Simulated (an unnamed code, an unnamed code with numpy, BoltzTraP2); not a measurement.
# Carriers in Na3SBr (invented, antiperovskite type), part 2 of 3

Wanted: the gap, valleys, effective masses and constant-relaxation-time transport of Na3SBr (invented, antiperovskite type).

unnamed code; DFT LDA, scalar-relativistic, plane waves, PAW.

So far, gap on the ground-state mesh (eV): step 2 (a first look on a coarse mesh) 1.94; step 3 (relaxing cell and atoms, k-mesh 6×6×6, smearing width 0.02 eV) 2.41; step 7 (k-mesh 6×6×6, smearing width 0.01 eV, other band count) 2.41.

## (8) Boltzmann transport at constant relaxation time

The bands are interpolated by star functions and summed on a fine mesh. With rigid bands and one relaxation time τ, the Seebeck coefficient is free of τ and the conductivities scale with it.

This step: DFT LDA, scalar-relativistic, plane waves, PAW (unnamed code with numpy post-processing).

This step gave:

```
hole density-of-states mass at 300 K     : 5.83 m_e, all valleys
electron density-of-states mass at 300 K : 0.292 m_e, all valleys; rough where light
gap used                                 : 2.414 eV
```

Rigid bands, constant relaxation time; rows that the mesh does not resolve are left out; x, y and z agree. Transport, by row, the first 40 of 47 rows:

```
T (K)  doping (cm^-3, + holes)  mu - E_VBM (eV)  S x (uV/K)  sigma/tau x (1/(Ω m s))  kappa_e/tau x (W/(m K s))  S² sigma/tau x (W/(m K² s))  R_H, B along z (cm³/C)  Lorenz number (1e-8 V²/K²)  conductivity mass (m_e)  minority/majority carriers  mean S with tau ~ 1/DOS (uV/K)
  300                 -1.00e21            3.324       -11.8                  5.50e19                    3.98e14                       7.60e9                -0.00617                        2.41                    0.513                    5.10e-57                            -1.3
  300                 -3.00e20            2.883       -22.9                  2.08e19                    1.52e14                      1.09e10                 -0.0208                        2.43                    0.406                    4.30e-49                            -8.2
  300                 -1.00e20            2.657       -43.8                  7.97e18                    5.64e13                      1.53e10                 -0.0625                        2.36                    0.353                    8.10e-45                             -21
  300                 -3.00e19            2.525       -88.8                  2.62e18                    1.71e13                      2.06e10                  -0.208                        2.18                    0.323                    4.50e-42                             -62
  300                 -1.00e19            2.459      -154.6                  9.06e17                    5.47e12                      2.16e10                  -0.625                        2.01                    0.311                    1.70e-40                          -117.8
  300                 -3.00e18            2.414      -245.2                  2.77e17                    1.58e12                      1.66e10                   -2.08                        1.91                    0.306                    3.30e-39                          -202.8
  300                 -1.00e18            2.381      -335.8                  9.28e16                    5.20e11                      1.05e10                   -6.24                        1.87                    0.304                    3.60e-38                          -291.1
  300                 -1.00e17            2.319      -532.3                  9.31e15                    5.17e10                       2.64e9                   -62.4                        1.85                    0.303                    3.80e-36                          -486.5
  300                  1.00e17           0.2112       926.4                  8.50e14                     5.26e9                       7.30e8                     106                        2.06                     3.31                    3.90e-36                           857.4
  300                  1.00e18           0.1517         728                  8.50e15                    5.26e10                       4.51e9                    10.6                        2.06                     3.31                    3.90e-38                             659
  300                  3.00e18           0.1232       633.4                  2.55e16                    1.58e11                      1.02e10                    3.52                        2.06                     3.31                    4.30e-39                           564.4
  300                  1.00e19           0.0919       529.9                  8.50e16                    5.27e11                      2.39e10                    1.06                        2.07                     3.32                    3.80e-40                           460.9
  300                  3.00e19           0.0631       435.9                  2.54e17                    1.58e12                      4.83e10                   0.352                        2.07                     3.32                    4.20e-41                             367
  300                  1.00e20           0.0304       334.4                  8.43e17                    5.29e12                      9.43e10                   0.105                        2.09                     3.34                    3.50e-42                           265.8
  300                  3.00e20          -0.0024       246.1                  2.49e18                    1.60e13                      1.51e11                  0.0347                        2.15                     3.39                    3.30e-43                           177.7
  300                  1.00e21           -0.047       162.7                  7.91e18                    5.41e13                      2.09e11                 0.00993                        2.28                     3.56                    1.80e-44                            92.1
  600                 -1.00e21             3.32       -22.5                  5.44e19                    7.84e14                      2.76e10                -0.00621                         2.4                    0.517                    1.70e-28                              -3
  600                 -3.00e20            2.877       -45.7                  2.07e19                    2.92e14                      4.33e10                 -0.0208                        2.35                    0.408                    3.00e-24                           -17.9
  600                 -1.00e20            2.647       -84.8                  7.83e18                    1.03e14                      5.63e10                 -0.0626                         2.2                     0.36                    7.70e-22                           -47.4
  600                 -3.00e19            2.504      -154.5                  2.53e18                    3.04e13                      6.03e10                  -0.209                        2.01                    0.335                    4.10e-20                            -114
  600                 -1.00e19             2.42      -236.2                  8.66e17                    9.90e12                      4.83e10                  -0.626                        1.91                    0.326                    6.20e-19                          -191.7
  600                 -3.00e18            2.348      -334.9                  2.62e17                    2.93e12                      2.94e10                   -2.09                        1.86                    0.322                    8.40e-18                          -288.2
  600                 -1.00e18            2.288        -428                  8.78e16                    9.74e11                      1.61e10                   -6.26                        1.85                    0.321                    8.00e-17                          -380.7
  600                 -1.00e17            2.168      -625.8                  8.79e15                    9.72e10                       3.44e9                   -62.6                        1.84                    0.321                    8.20e-15                          -578.1
  600                  1.00e17           0.4908        1044                  7.01e14                     7.25e9                       7.63e8                      84                        1.73                     4.02                    8.20e-15                           966.1
  600                  1.00e18           0.3717       845.1                  7.01e15                    7.25e10                       5.00e9                     8.4                        1.73                     4.02                    8.20e-17                           767.7
  600                  3.00e18           0.3149       750.4                  2.10e16                    2.18e11                      1.18e10                     2.8                        1.73                     4.02                    9.10e-18                           673.1
  600                  1.00e19           0.2526       646.8                  7.00e16                    7.25e11                      2.93e10                    0.84                        1.73                     4.02                    8.20e-19                           569.4
  600                  3.00e19           0.1956       552.3                  2.10e17                    2.17e12                      6.40e10                   0.279                        1.73                     4.03                    9.10e-20                           475.1
  600                  1.00e20           0.1326       449.3                  6.98e17                    7.21e12                      1.41e11                  0.0833                        1.72                     4.04                    8.10e-21                           372.4
  600                  3.00e20           0.0738       356.6                  2.08e18                    2.14e13                      2.64e11                  0.0273                        1.72                     4.07                    8.60e-22                           280.7
  600                  1.00e21           0.0049       259.2                  6.74e18                    6.85e13                      4.53e11                  0.0077                         1.7                     4.18                    6.80e-23                           187.2
  900                 -3.00e20            2.867       -67.7                  2.04e19                    4.15e14                      9.36e10                 -0.0209                        2.25                    0.414                    8.40e-16                           -29.4
  900                 -1.00e20            2.629      -120.3                  7.64e18                    1.43e14                      1.11e11                 -0.0628                        2.08                    0.369                    5.40e-14                           -73.6
  900                 -3.00e19            2.468      -201.8                  2.43e18                    4.24e13                      9.91e10                  -0.209                        1.93                    0.348                    1.40e-12                          -152.8
  900                 -1.00e19            2.362      -288.8                  8.28e17                    1.40e13                      6.90e10                  -0.628                        1.87                     0.34                    1.70e-11                          -238.3
  900                 -3.00e18            2.261      -389.7                  2.50e17                    4.16e12                      3.80e10                   -2.09                        1.85                    0.338                    2.10e-10                          -338.4
  900                 -1.00e18            2.173      -483.6                  8.36e16                    1.39e12                      1.95e10                   -6.28                        1.84                    0.337                     1.90e-9                          -431.9
  900                 -1.00e17            1.994      -681.6                  8.37e15                    1.38e11                       3.89e9                   -62.8                        1.84                    0.337                     2.00e-7                          -629.8
  900                  1.00e17           0.7959        1092                  6.02e14                     6.80e9                       7.17e8                    64.8                        1.26                     4.68                     2.00e-7                            1041
```

Mean of the diagonal. The Seebeck coefficient by p-type doping:

```
p-type doping (cm^-3)  300 K (μV/K)  600 K (μV/K)  900 K (μV/K)
               1.0e17           926          1044          1092
               1.0e18           728           845           893
               3.0e18           633           750           798
               1.0e19           530           647           695
               3.0e19           436           552           600
               1.0e20           334           449           497
               3.0e20           246           357           402
               1.0e21           163           259           301
```

The density of states has structure finer than the step of the table below, so its rows give means over 0.1 eV, whole bins alone (the curve runs from -1.5 to 3.9 eV). Peaks (eV: height): -1.30: 10.1, -0.46: 13.1, -0.20: 23.8.

Table of density of states by energy, zero at the valence-band maximum; means over each step:

```
energy (eV)  density of states (states/eV/cell)
       -1.4                                6.35
       -1.3                                8.57
       -1.2                                7.27
       -1.1                                1.51
       -1.0                              0.0139
       -0.9                               0.196
       -0.8                               0.894
       -0.7                                2.45
       -0.6                                5.07
       -0.5                                8.89
       -0.4                                8.93
       -0.3                                9.50
       -0.2                                17.2
       -0.1                                5.89
        0.0                               0.940
        0.1                                   0
        0.2                                   0
        0.3                                   0
        0.4                                   0
        0.5                                   0
        0.6                                   0
        0.7                                   0
        0.8                                   0
        0.9                                   0
        1.0                                   0
        1.1                                   0
        1.2                                   0
        1.3                                   0
        1.4                                   0
        1.5                                   0
        1.6                                   0
        1.7                                   0
        1.8                                   0
        1.9                                   0
        2.0                                   0
        2.1                                   0
        2.2                                   0
        2.3                                   0
        2.4                             0.00605
        2.5                              0.0438
        2.6                              0.0742
        2.7                              0.0983
        2.8                               0.126
        2.9                               0.150
        3.0                               0.179
        3.1                               0.209
        3.2                               0.237
        3.3                               0.273
        3.4                               0.311
        3.5                               0.349
        3.6                               0.403
        3.7                               0.455
        3.8                               0.526
```

Settings: bands on 10×10×10 points, 416 star functions (5 a point), sums on 70×70×70; no shift of the gap.

The thermal density-of-states mass of electrons, 0.29 mₑ, agrees with 0.29 mₑ from the curvature and the valley count.

Wall times in the study that this comes from, which may hold more runs than are used here (unnamed code, LDA, Na3SBr, 5 atoms, cutoff 420 eV), all on 4 threads of Arm Neoverse V2, shared host:

| run | k-mesh | dense mesh | runs | wall time |
| --- | --- | --- | --- | --- |
| SCF | 4×4×4 | – | 1 | 1.1 s |
| cell relaxation | 6×6×6 | – | 3 | 2.2 to 8.2 s each |
| SCF, dense-mesh levels and bands, from a saved state | 6×6×6 | 10×10×10 | 1 | 3.7 s |
| SCF and states at listed k-points, from a saved state | 6×6×6 | – | 1 | 6 s |

(Continued in part 3 of 3.)

[Launcher and loader lines and one remark on files are left out of these logs.]

[Logs are printed without paths, hosts, clocks, repeated set-up lines and the standing remarks that a program may print on its own settings, such as how far it seeks lower states.]

[Hosts, paths, dates, database ids (printed as entryN), source tags and the programs' standing remarks are cut or masked in the printed files.]
